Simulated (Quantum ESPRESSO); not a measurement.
# BN (F-43m): phonons against volume, part 3 of 9

Which modes of BN drive its thermal expansion? The starting cell is a computed one from a database.

Quantum ESPRESSO 7.5; DFT PBE, scalar-relativistic, plane waves, GBRV ultrasoft pseudopotentials.

So far. Step 2 (Probe on a coarse mesh): The start is under -0.50 GPa at this level and looks like an insulator or semiconductor on this mesh. Step 3 (Relaxation): After the last step pw.x solved the final cell once more on a basis chosen for it, which moves the energy without moving the atoms.

## (4) Ground state at this cell

A tight ground state at this cell gives the energy of this member; its pressure is the stress at this cutoff, which can carry an offset from the finite basis.

scf.in reads:

```
&CONTROL
  calculation = 'scf'
  prefix      = 'x'
  outdir      = './tmp'
  pseudo_dir  = './pseudo'
  tprnfor     = .true.
  tstress     = .true.
/
&SYSTEM
  ibrav       = 0
  nat         = 2
  ntyp        = 2
  ecutwfc     = 45.0
  ecutrho     = 270.0
  occupations = 'fixed'
  nbnd        = 6
/
&ELECTRONS
  conv_thr         = 1.0d-12
  mixing_beta      = 0.7
  electron_maxstep = 100
/
ATOMIC_SPECIES
 B      10.8100  B.upf
 N      14.0070  N.upf
CELL_PARAMETERS angstrom
     0.000000000    1.812171713    1.812171713
     1.812171713    0.000000000    1.812171713
     1.812171713    1.812171713    0.000000000
ATOMIC_POSITIONS crystal
 B      0.000000000   0.000000000   0.000000000
 N      0.750000000   0.750000000   0.750000000
K_POINTS automatic
 12 12 12 0 0 0
```

Command:

```sh
$ OMP_NUM_THREADS=1 mpirun -n 8 pw.x -nk 8 -in scf.in > scf.out
```

What it wrote:

```text
[banner, memory and clock lines left out]
Program PWSCF v.7.5

     Message from routine setup:
     using ibrav=0 with symmetry is DISCOURAGED, use correct ibrav instead

     G-vector sticks info

     bravais-lattice index     =            0
     lattice parameter (alat)  =       4.8430  a.u.
     unit-cell volume          =      80.3202 (a.u.)^3
     number of atoms/cell      =            2
     number of atomic types    =            2
     number of electrons       =         8.00
     number of Kohn-Sham states=            6
     kinetic-energy cutoff     =      45.0000  Ry
     charge density cutoff     =     270.0000  Ry
     scf convergence threshold =      1.0E-12
     mixing beta               =       0.7000
     number of iterations used =            8  plain     mixing
     Exchange-correlation= SLA  PW   PBE  PBE
                           (   1   4   3   4   0   0   0)

     celldm(1)=   4.842986  celldm(2)=   0.000000  celldm(3)=   0.000000
     celldm(4)=   0.000000  celldm(5)=   0.000000  celldm(6)=   0.000000

     crystal axes: (cart. coord. in units of alat)
               a(1) = (   0.000000   0.707107   0.707107 )
               a(2) = (   0.707107   0.000000   0.707107 )
               a(3) = (   0.707107   0.707107   0.000000 )

     reciprocal axes: (cart. coord. in units 2 pi/alat)
               b(1) = ( -0.707107  0.707107  0.707107 )
               b(2) = (  0.707107 -0.707107  0.707107 )
               b(3) = (  0.707107  0.707107 -0.707107 )

     PseudoPot. # 1 for B  read from file:
     ./pseudo/B.upf
     Pseudo is Ultrasoft + core correction, Zval =  3.0
     Using radial grid of  781 points,  4 beta functions with:
                l(1) =   0
                l(2) =   0
                l(3) =   1
                l(4) =   1
     Q(r) pseudized with  8 coefficients,  rinner =    1.100   1.100   1.100

     PseudoPot. # 2 for N  read from file:
     ./pseudo/N.upf
     Pseudo is Ultrasoft + core correction, Zval =  5.0
     Using radial grid of  729 points,  4 beta functions with:
                l(1) =   0
                l(2) =   0
                l(3) =   1
                l(4) =   1
     Q(r) pseudized with  8 coefficients,  rinner =    0.900   0.900   0.900

     atomic species   valence    mass     pseudopotential
     B                 3.00    10.81000     B ( 1.00)
     N                 5.00    14.00700     N ( 1.00)

     24 Sym. Ops. (no inversion) found

   Cartesian axes

     site n.     atom                  positions (alat units)
         1        B      tau(   1) = (   0.0000000   0.0000000   0.0000000  )
         2        N      tau(   2) = (   1.0606602   1.0606602   1.0606602  )

     number of k points=    72
                       cart. coord. in units 2pi/alat
        k(    1) = (   0.0000000   0.0000000   0.0000000), wk =   0.0011574
        k(    2) = (   0.0589256   0.0589256  -0.0589256), wk =   0.0092593
        k(    3) = (   0.1178511   0.1178511  -0.1178511), wk =   0.0092593
        k(    4) = (   0.1767767   0.1767767  -0.1767767), wk =   0.0092593
        k(    5) = (   0.2357023   0.2357023  -0.2357023), wk =   0.0092593
        k(    6) = (   0.2946278   0.2946278  -0.2946278), wk =   0.0092593
        k(    7) = (  -0.3535534  -0.3535534   0.3535534), wk =   0.0046296
        k(    8) = (   0.1178511   0.0000000  -0.0000000), wk =   0.0069444
        k(    9) = (   0.1767767   0.0589256  -0.0589256), wk =   0.0277778
        k(   10) = (   0.2357023   0.1178511  -0.1178511), wk =   0.0277778
        k(   11) = (   0.2946278   0.1767767  -0.1767767), wk =   0.0277778
        k(   12) = (   0.3535534   0.2357023  -0.2357023), wk =   0.0277778
        k(   13) = (  -0.2946278  -0.4124790   0.4124790), wk =   0.0277778
        k(   14) = (  -0.2357023  -0.3535534   0.3535534), wk =   0.0277778
        k(   15) = (  -0.1767767  -0.2946278   0.2946278), wk =   0.0277778
        k(   16) = (  -0.1178511  -0.2357023   0.2357023), wk =   0.0277778
[...]
k(   65) = (  -0.2357023  -0.4714045   0.7071068), wk =   0.0277778
        k(   66) = (  -0.1767767  -0.4124790   0.6481812), wk =   0.0555556
        k(   67) = (  -0.1178511  -0.3535534   0.5892557), wk =   0.0277778
        k(   68) = (  -0.1178511  -0.4714045   0.7071068), wk =   0.0277778
        k(   69) = (  -0.0589256  -0.4124790   0.6481812), wk =   0.0555556
        k(   70) = (   0.0000000  -0.3535534   0.5892557), wk =   0.0277778
        k(   71) = (  -0.7071068   0.2357023   0.0000000), wk =   0.0138889
        k(   72) = (  -0.7071068   0.3535534   0.0000000), wk =   0.0069444

     Dense  grid:     5985 G-vectors     FFT dimensions: (  25,  25,  25)

     Smooth grid:     3287 G-vectors     FFT dimensions: (  24,  24,  24)

     Initial potential from superposition of free atoms

     starting charge       7.9997, renormalised to       8.0000
     Starting wfcs are    8 randomized atomic wfcs

     per-process dynamical memory:     8.6 Mb

     Self-consistent Calculation

     iteration #  1     ecut=    45.00 Ry     beta= 0.70
     Davidson diagonalization with overlap
     ethr =  1.00E-02,  avg # of iterations =  2.6

     total energy              =     -26.64392341 Ry
     estimated scf accuracy    <       0.21808904 Ry

     iteration #  2     ecut=    45.00 Ry     beta= 0.70
     Davidson diagonalization with overlap
     ethr =  2.73E-03,  avg # of iterations =  2.0

     total energy              =     -26.69797833 Ry
     estimated scf accuracy    <       0.07364708 Ry

     iteration #  3     ecut=    45.00 Ry     beta= 0.70
     Davidson diagonalization with overlap
     ethr =  9.21E-04,  avg # of iterations =  2.0

     total energy              =     -26.70981106 Ry
     estimated scf accuracy    <       0.00108631 Ry

     iteration #  4     ecut=    45.00 Ry     beta= 0.70
     Davidson diagonalization with overlap
     ethr =  1.36E-05,  avg # of iterations =  4.9

     total energy              =     -26.71012540 Ry
     estimated scf accuracy    <       0.00053019 Ry

     iteration #  5     ecut=    45.00 Ry     beta= 0.70
     Davidson diagonalization with overlap
     ethr =  6.63E-06,  avg # of iterations =  2.5

     total energy              =     -26.71027940 Ry
     estimated scf accuracy    <       0.00021439 Ry

     iteration #  6     ecut=    45.00 Ry     beta= 0.70
     Davidson diagonalization with overlap
     ethr =  2.68E-06,  avg # of iterations =  2.0

     total energy              =     -26.71031265 Ry
     estimated scf accuracy    <       0.00000089 Ry

     iteration #  7     ecut=    45.00 Ry     beta= 0.70
[...]
ethr =  1.37E-09,  avg # of iterations =  2.0

     total energy              =     -26.71031419 Ry
     estimated scf accuracy    <          4.0E-09 Ry

     iteration # 10     ecut=    45.00 Ry     beta= 0.70
     Davidson diagonalization with overlap
     ethr =  4.98E-11,  avg # of iterations =  1.9

     total energy              =     -26.71031419 Ry
     estimated scf accuracy    <          2.6E-09 Ry

     iteration # 11     ecut=    45.00 Ry     beta= 0.70
     Davidson diagonalization with overlap
     ethr =  3.29E-11,  avg # of iterations =  2.0

     total energy              =     -26.71031419 Ry
     estimated scf accuracy    <          3.4E-11 Ry

     iteration # 12     ecut=    45.00 Ry     beta= 0.70
     Davidson diagonalization with overlap
     ethr =  4.27E-13,  avg # of iterations =  2.6

     End of self-consistent calculation

          k = 0.0000 0.0000 0.0000 (   411 PWs)   bands (ev):

    -9.0902  11.0388  11.0388  11.0388  19.8249  19.8249

          k = 0.0589 0.0589-0.0589 (   405 PWs)   bands (ev):

    -8.9223  10.1320  10.8594  10.8594  20.0282  20.0972

          k = 0.1179 0.1179-0.1179 (   408 PWs)   bands (ev):

    -8.4252   8.0450  10.4228  10.4228  20.3320  20.7303

          k = 0.1768 0.1768-0.1768 (   401 PWs)   bands (ev):

    -7.6222   5.5938   9.9184   9.9184  20.6250  21.3368

          k = 0.2357 0.2357-0.2357 (   407 PWs)   bands (ev):

    -6.5765   3.2198   9.4880   9.4880  20.8803  21.6513

          k = 0.2946 0.2946-0.2946 (   413 PWs)   bands (ev):

    -5.4781   1.2773   9.2075   9.2075  21.0514  21.7157

          k =-0.3536-0.3536 0.3536 (   410 PWs)   bands (ev):

    -4.9091   0.4200   9.1109   9.1109  21.1107  21.7096

          k = 0.1179 0.0000-0.0000 (   407 PWs)   bands (ev):

    -8.8665  10.4468  10.4953  10.4953  19.4818  20.5556

          k = 0.1768 0.0589-0.0589 (   407 PWs)   bands (ev):

    -8.4794   8.7502   9.9449  10.3817  19.5244  21.1155

          k = 0.2357 0.1179-0.1179 (   404 PWs)   bands (ev):

    -7.7778   6.4436   9.4075   9.9700  19.9857  21.5100

          k = 0.2946 0.1768-0.1768 (   411 PWs)   bands (ev):

    -6.8079   4.0653   9.0104   9.4399  20.4510  21.7863

          k = 0.3536 0.2357-0.2357 (   411 PWs)   bands (ev):

    -5.7004   1.9691   8.8147   8.9494  20.7690  21.8759

          k =-0.2946-0.4125 0.4125 (   409 PWs)   bands (ev):

    -4.8690   0.6714   8.5931   8.8388  21.0204  21.8510

          k =-0.2357-0.3536 0.3536 (   407 PWs)   bands (ev):

    -5.0677   0.9646   8.4254   9.0722  21.2833  21.7755

          k =-0.1768-0.2946 0.2946 (   409 PWs)   bands (ev):

    -6.0697   2.6134   8.4750   9.4805  21.3668  21.7690

          k =-0.1179-0.2357 0.2357 (   404 PWs)   bands (ev):

    -7.1564   4.8390   8.7494   9.9991  21.1152  21.3498

          k =-0.0589-0.1768 0.1768 (   401 PWs)   bands (ev):

[...]
k =-0.0000-0.1179 0.1179 (   407 PWs)   bands (ev):

[...]
k = 0.2357 0.0000-0.0000 (   407 PWs)   bands (ev):

[...]
k = 0.2946 0.0589-0.0589 (   406 PWs)   bands (ev):

[...]
k = 0.3536 0.1179-0.1179 (   405 PWs)   bands (ev):

[...]
k = 0.4125 0.1768-0.1768 (   415 PWs)   bands (ev):

[...]
k =-0.2357-0.4714 0.4714 (   409 PWs)   bands (ev):

[...]
k =-0.1768-0.4125 0.4125 (   408 PWs)   bands (ev):

[...]
k =-0.1179-0.3536 0.3536 (   410 PWs)   bands (ev):

[...]
k =-0.0589-0.2946 0.2946 (   404 PWs)   bands (ev):

[...]
k = 0.0000-0.2357 0.2357 (   397 PWs)   bands (ev):

[...]
k = 0.3536 0.0000 0.0000 (   415 PWs)   bands (ev):

[...]
k = 0.4125 0.0589-0.0589 (   413 PWs)   bands (ev):

[...]
k = 0.4714 0.1179-0.1179 (   412 PWs)   bands (ev):

[...]
k =-0.1768-0.5303 0.5303 (   412 PWs)   bands (ev):

[...]
k =-0.1179-0.4714 0.4714 (   405 PWs)   bands (ev):

[...]
k =-0.0589-0.4125 0.4125 (   408 PWs)   bands (ev):

[...]
k = 0.0000-0.3536 0.3536 (   407 PWs)   bands (ev):

[...]
k = 0.4714 0.0000-0.0000 (   419 PWs)   bands (ev):

[...]
k = 0.5303 0.0589-0.0589 (   416 PWs)   bands (ev):

[...]
k =-0.1179-0.5893 0.5893 (   417 PWs)   bands (ev):

[...]
k =-0.0589-0.5303 0.5303 (   412 PWs)   bands (ev):

[...]
k = 0.5893 0.0000-0.0000 (   424 PWs)   bands (ev):

[...]
k = 0.0000-0.5893 0.5893 (   412 PWs)   bands (ev):

[...]
k =-0.7071 0.0000 0.0000 (   412 PWs)   bands (ev):

[...]
k = 0.2357 0.1179 0.0000 (   398 PWs)   bands (ev):

[...]
k = 0.2946 0.1768-0.0589 (   408 PWs)   bands (ev):

[...]
k = 0.3536 0.2357-0.1179 (   409 PWs)   bands (ev):

[...]
k = 0.3536 0.1179 0.0000 (   411 PWs)   bands (ev):

[...]
k = 0.4125 0.1768-0.0589 (   410 PWs)   bands (ev):

[...]
k = 0.0000-0.2357 0.3536 (   410 PWs)   bands (ev):

[...]
k = 0.4714 0.1179-0.0000 (   415 PWs)   bands (ev):

[...]
k =-0.1179-0.5893 0.7071 (   414 PWs)   bands (ev):

[...]
k =-0.0589-0.5303 0.6482 (   413 PWs)   bands (ev):

[...]
k =-0.0000-0.4714 0.5893 (   410 PWs)   bands (ev):

[...]
k =-0.7071 0.1179-0.0000 (   414 PWs)   bands (ev):

[...]
k =-0.2357-0.4714 0.7071 (   407 PWs)   bands (ev):

[...]
k =-0.1768-0.4125 0.6482 (   410 PWs)   bands (ev):

[...]
k =-0.1179-0.3536 0.5893 (   406 PWs)   bands (ev):

[...]
k =-0.1179-0.4714 0.7071 (   404 PWs)   bands (ev):

    -3.8889   3.0479   5.0379   5.8055  19.0620  23.0698

          k =-0.0589-0.4125 0.6482 (   406 PWs)   bands (ev):

    -3.4280   2.9804   4.2077   5.5627  19.9413  23.9883

          k = 0.0000-0.3536 0.5893 (   406 PWs)   bands (ev):

    -3.5708   2.9790   4.0233   6.0385  20.4991  23.4016

          k =-0.7071 0.2357 0.0000 (   418 PWs)   bands (ev):

    -3.3286   2.8967   4.8898   4.9365  18.7950  23.0025

          k =-0.7071 0.3536 0.0000 (   412 PWs)   bands (ev):

    -3.2471   3.4909   4.1289   4.5841  20.6137  24.2755

     highest occupied, lowest unoccupied level (ev):    11.0388   15.5052

!    total energy              =     -26.71031419 Ry
     estimated scf accuracy    <          9.7E-13 Ry

     The total energy is the sum of the following terms:
     one-electron contribution =       4.48187528 Ry
     hartree contribution      =       3.62280734 Ry
     xc contribution           =      -8.54211650 Ry
     ewald contribution        =     -26.27288031 Ry

     convergence has been achieved in  12 iterations

     Forces acting on atoms (cartesian axes, Ry/au):

     atom    1 type  1   force =    -0.00000000   -0.00000000    0.00000000
     atom    2 type  2   force =     0.00000000    0.00000000   -0.00000000

     Total force =     0.000000     Total SCF correction =     0.000000

     Computing stress (Cartesian axis) and pressure

          total   stress  (Ry/bohr**3)                   (kbar)     P=        0.03
   0.00000021  -0.00000000  -0.00000000            0.03       -0.00       -0.00
  -0.00000000   0.00000021  -0.00000000           -0.00        0.03       -0.00
  -0.00000000  -0.00000000   0.00000021           -0.00       -0.00        0.03

     XML data file, charge density, pseudopotentials, collected wavefunctions
```

It took 2.2 s on 8 MPI ranks of Arm Neoverse N1, shared host.

On a basis chosen for the relaxed cell the pressure is 0.0030 GPa, small enough for phonons.

(Part 3 of 9 ends here.)

[Logs are printed without paths, hosts, clocks, repeated set-up lines and the standing remarks that a program may print on its own settings, such as how far it seeks lower states.]

[Hosts, paths, dates, database ids (printed as entryN), source tags and the programs' standing remarks are cut or masked in the printed files.]

[A step with changed settings may run another functional than the one named; its input shows which.]

[Of the runs on displaced cells, only some may be shown.]
